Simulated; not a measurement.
# Generalised stacking fault on (111) (shuffle set) of a GaAs-GaSb solid solution (48 atoms): cost and accuracy of settings, part 3 of 3

One fixed geometry of generalised stacking fault on (111) (shuffle set) of a GaAs-GaSb solid solution (48 atoms) is solved on a ladder of settings. A setting counts as converged where the r.m.s. difference of forces stays under 1 % of the r.m.s. force.

Kohn-Sham DFT, PBE, PAW (set soft_2), plane waves.

The cell: 24 Ga, 10 Sb and 14 As. The host structure and its lattice constant were typed by rule, without a check against the phase diagram. The levels lack spin–orbit coupling.

So far. Step 7 (Support functions medium): Forces differ from the reference by 0.44 meV/Å r.m.s., 0.079 % of their size, well within a tolerance of 1 %; the energy by -1.5 meV/atom. Step 8 (RPW86 exchange with PBE correlation+rVV10): Forces differ from the reference by 20 meV/Å r.m.s., 3.6 % of their size; the pressure by +1.3 GPa.

## Step 11: Structure statistics

These statistics describe the geometry on which the runs were made.

Density 5.46 g/cm³, 24.96 Å³ an atom.

g(r), total and by pair (bins of 0.2 Å):

| r (Å) | total | Ga-Ga | Ga-As | Ga-Sb | As-As | As-Sb | Sb-Sb |
| --- | --- | --- | --- | --- | --- | --- | --- |
| 2.50 | 5.95 | 0.00 | 12.00 | 11.80 | 0.00 | 0.00 | 0.00 |
| 2.70 | 0.00 | 0.00 | 0.00 | 0.00 | 0.00 | 0.00 | 0.00 |
| 2.90 | 0.00 | 0.00 | 0.00 | 0.00 | 0.00 | 0.00 | 0.00 |
| 3.10 | 0.18 | 0.00 | 0.30 | 0.43 | 0.00 | 0.00 | 0.00 |
| 3.30 | 0.00 | 0.00 | 0.00 | 0.00 | 0.00 | 0.00 | 0.00 |
| 3.50 | 0.36 | 0.52 | 0.23 | 0.32 | 0.00 | 0.54 | 0.74 |
| 3.70 | 0.03 | 0.00 | 0.00 | 0.00 | 0.00 | 0.26 | 0.00 |
| 3.90 | 0.00 | 0.00 | 0.00 | 0.00 | 0.00 | 0.00 | 0.00 |
| 4.10 | 6.40 | 12.80 | 0.00 | 0.00 | 13.45 | 13.00 | 11.20 |
| 4.30 | 0.17 | 0.00 | 0.37 | 0.31 | 0.00 | 0.00 | 0.00 |
| 4.50 | 0.25 | 0.33 | 0.00 | 0.41 | 0.00 | 0.51 | 0.48 |
| 4.70 | 0.13 | 0.29 | 0.00 | 0.00 | 0.21 | 0.15 | 0.42 |
| 4.90 | 4.46 | 0.00 | 9.25 | 8.35 | 0.00 | 0.00 | 0.41 |
| 5.10 | 0.08 | 0.06 | 0.05 | 0.23 | 0.00 | 0.00 | 0.00 |
| 5.30 | 0.12 | 0.18 | 0.05 | 0.00 | 0.18 | 0.12 | 0.70 |
| 5.50 | 0.04 | 0.00 | 0.00 | 0.20 | 0.00 | 0.00 | 0.00 |
| 5.70 | 0.24 | 0.20 | 0.17 | 0.42 | 0.15 | 0.10 | 0.57 |
| 5.90 | 1.47 | 2.91 | 0.04 | 0.00 | 2.99 | 3.29 | 1.67 |
| 6.10 | 0.18 | 0.18 | 0.23 | 0.11 | 0.00 | 0.28 | 0.25 |
| 6.30 | 2.81 | 0.17 | 5.33 | 5.60 | 0.12 | 0.09 | 0.48 |
| 6.50 | 0.11 | 0.00 | 0.23 | 0.18 | 0.00 | 0.00 | 0.00 |
| 6.70 | 0.06 | 0.00 | 0.12 | 0.13 | 0.00 | 0.00 | 0.00 |
| 6.90 | 0.27 | 0.42 | 0.12 | 0.13 | 0.21 | 0.65 | 0.20 |
| 7.10 | 4.03 | 7.85 | 0.23 | 0.16 | 8.45 | 7.50 | 7.80 |
| 7.30 | 0.16 | 0.28 | 0.03 | 0.11 | 0.27 | 0.25 | 0.18 |
| 7.50 | 1.60 | 0.23 | 3.05 | 2.88 | 0.17 | 0.36 | 0.00 |
| 7.70 | 0.99 | 0.11 | 1.99 | 1.70 | 0.00 | 0.17 | 0.16 |
| 7.90 | 0.33 | 0.32 | 0.31 | 0.38 | 0.32 | 0.28 | 0.47 |

Bonds by pair of elements; cutoffs follow the first minimum of g(r), held within bounds set by covalent radii, and pairs that aren't listed don't count as bonded (cutoffs were set anew for this text, so counts can differ from the run's own analysis):

| pair A-B | cutoff (Å) | bonds | mean length (Å) | spread (Å) | shortest (Å) | B about A | A about B |
| --- | --- | --- | --- | --- | --- | --- | --- |
| Ga-As | 2.83 | 54 | 2.53 | 0.015 | 2.50 | 2.25 | 3.86 |
| Ga-Sb | 3.05 | 39 | 2.55 | 0.082 | 2.50 | 1.62 | 3.9 |

How many atoms have how many bonded neighbours:

| element | mean | 3 | 4 |
| --- | --- | --- | --- |
| As | 3.86 | 2 | 12 |
| Ga | 3.88 | 3 | 21 |
| Sb | 3.9 | 1 | 9 |

Bond angles, per cent of each kind in bins of 5°:

| angle (°) | Ga-As-Ga | As-Ga-Sb | Ga-Sb-Ga | As-Ga-As | Sb-Ga-Sb |
| --- | --- | --- | --- | --- | --- |
| 75–80 | 0.0 | 0.0 | 1.8 | 0.0 | 4.5 |
| 80–85 | 0.0 | 0.0 | 0.0 | 0.0 | 0.0 |
| 85–90 | 0.0 | 0.0 | 0.0 | 0.0 | 0.0 |
| 90–95 | 0.0 | 0.0 | 0.0 | 0.0 | 0.0 |
| 95–100 | 0.0 | 0.0 | 0.0 | 0.0 | 0.0 |
| 100–105 | 0.0 | 0.0 | 0.0 | 0.0 | 0.0 |
| 105–110 | 79.5 | 93.9 | 78.9 | 76.6 | 72.7 |
| 110–115 | 20.5 | 6.1 | 17.5 | 23.4 | 18.2 |
| 115–120 | 0.0 | 0.0 | 0.0 | 0.0 | 0.0 |
| 120–125 | 0.0 | 0.0 | 0.0 | 0.0 | 0.0 |
| 125–130 | 0.0 | 0.0 | 0.0 | 0.0 | 0.0 |
| 130–135 | 0.0 | 0.0 | 0.0 | 0.0 | 0.0 |
| 135–140 | 0.0 | 0.0 | 1.8 | 0.0 | 4.5 |

Bond angles (no mean is given where the spread exceeds 20°):

| angle | count | mean (°) | spread (°) |
| --- | --- | --- | --- |
| Ga-As-Ga | 78 | 110 | 0.6 |
| As-Ga-Sb | 66 | 109 | 0.6 |
| Ga-Sb-Ga | 57 | 109 | 5.4 |
| As-Ga-As | 47 | 110 | 0.5 |
| Sb-Ga-Sb | 22 | 109 | 8.7 |

Bond length by coordination (bonds to H left out):

| element | coordination | atoms | mean bond length (Å) |
| --- | --- | --- | --- |
| As | 3 | 2 | 2.54 |
| As | 4 | 12 | 2.53 |
| Ga | 3 | 3 | 2.53 |
| Ga | 4 | 21 | 2.54 |
| Sb | 3 | 1 | 2.51 |
| Sb | 4 | 9 | 2.55 |

Rings of the network by King's shortest-path rule, up to 12 atoms, one path for each pair of neighbours; H, halogens, alkali and alkaline-earth atoms are left out, and the last column divides by all other atoms, bonded or not:

| ring size (atoms) | rings | per network atom |
| --- | --- | --- |
| 6 | 84 | 1.75 |
| 10 | 4 | 0.083 |

By these cutoffs 86 % of As atoms have 4, 88 % of Ga atoms have 4 and 90 % of Sb atoms have 4 bonded neighbours. The Ga-As-Ga angle averages 110° with a spread of 0.6°. Rings of 6 atoms are the most common (95 % of those counted); sizes run from 6 to 10.

A closer look about As6, which has 3 bonded neighbours where the commonest count for As is 4: 8 atoms, nearest first, numbered in the order of the input, with positions taken from that point.

| atom | x | y | z | distance (Å) | bonds | intrinsic-atomic-orbital charge (e) | Fx | Fy | Fz (eV/Å) |
| --- | --- | --- | --- | --- | --- | --- | --- | --- | --- |
| As6 | 0.00 | 0.00 | 0.00 | 0.00 | 3 | -0.13 | -0.57 | -0.05 | -0.21 |
| Ga7 | 0.00 | 2.36 | 0.87 | 2.52 | 4 | -0.07 | 1.05 | -0.57 | 0.39 |
| Ga11 | 2.07 | -1.19 | 0.85 | 2.53 | 4 | -0.07 | -1.15 | -0.91 | 0.73 |
| Ga23 | -2.08 | -1.18 | 0.87 | 2.55 | 4 | -0.17 | 1.30 | 0.32 | 0.87 |
| Ga5 | -1.72 | 0.00 | -2.51 | 3.05 | 3 | -0.14 | -0.57 | 0.36 | 0.74 |
| Ga1 | 2.42 | 0.00 | -2.51 | 3.49 | 3 | -0.16 | 1.17 | 0.44 | 0.76 |
| Sb38 | 0.34 | 1.20 | -3.37 | 3.59 | 4 | 0.43 | 0.06 | 0.11 | 0.42 |
| Sb2 | 4.12 | 0.00 | 0.03 | 4.12 | 3 | 0.29 | -0.50 | 0.06 | -1.40 |

The column of bonds counts only the pairs Ga-As within 2.83 Å, Ga-Sb within 3.05 Å; other neighbours, such as metal atoms beside each other in a compound, aren't counted, and periodic images can show an atom twice.

## Step 12: Results

| Quantity | Value |
| --- | --- |
| free energy per atom | -4658.9237 eV/atom |
| density | 5.46 g/cm³ |
| pressure | 3.435 GPa |
| r.m.s. force component | 0.5541 eV/Å |
| wall time of the 7 DFT runs | 15 min |

What this shows: Tightening the reference moves its forces by 0.016 % with a cutoff of 600 eV, within the tolerance. No finished run tests a denser k-mesh on its own, so convergence there is open, and in a cell without a clear gap sampling can be the largest error. Of the other numerical variants, support functions medium (0.079 %) stays within 1 % of the reference; cutoff 200 eV (15 %) and Γ point alone (28 %) lie over 1 %. Among the changes of functional, dispersion, potentials or spin set against this reference, functional r2SCAN (500 eV) moves the forces most, by 50 meV/Å r.m.s. (9.1 %). Differences between support functions and plane waves include what basis error the plane-wave run still has.

6 levels are partly filled, by over 2 % (on the run's k-points): no clear gap opens at this level. By these cutoffs 86 % of As atoms have 4, 88 % of Ga atoms have 4 and 90 % of Sb atoms have 4 bonded neighbours.

What to keep in mind: The geometry was built by rule, was displaced at random and isn't relaxed at this level: its force components are 0.55 eV/Å r.m.s. The pressure of 3.4 GPa belongs to a cell and atoms that aren't relaxed at this level.

Measured cost of this study's runs, whether or not they are used above (Ga12Sb5As7, 48 atoms), all on 4 threads of Arm Neoverse V2, shared host:

| run | level | k-mesh | cutoff | wall time |
| --- | --- | --- | --- | --- |
| SCF and DOS | PBE | 2×2×1 | 420 eV | 3.7 min |
| SCF and DOS (altered settings) | PBE | 1×1×1 | 420 eV | 19 s |
| SCF and DOS | r2SCAN | 2×2×1 | 500 eV | 2.6 min |
| SCF and DOS | PBE | 2×2×1 | 600 eV | 2.4 min |
| SCF and DOS (altered settings) | PBE | 2×2×1 | 200 eV | 35 s |
| SCF | PBE, medium-accuracy support functions | 2×2×1 | 420 eV | 3.9 min |
| SCF and DOS | – | 2×2×1 | 420 eV | 99 s |

[Hosts, paths, dates, database ids (printed as entryN), source tags and the programs' standing remarks are cut or masked in the printed files.]
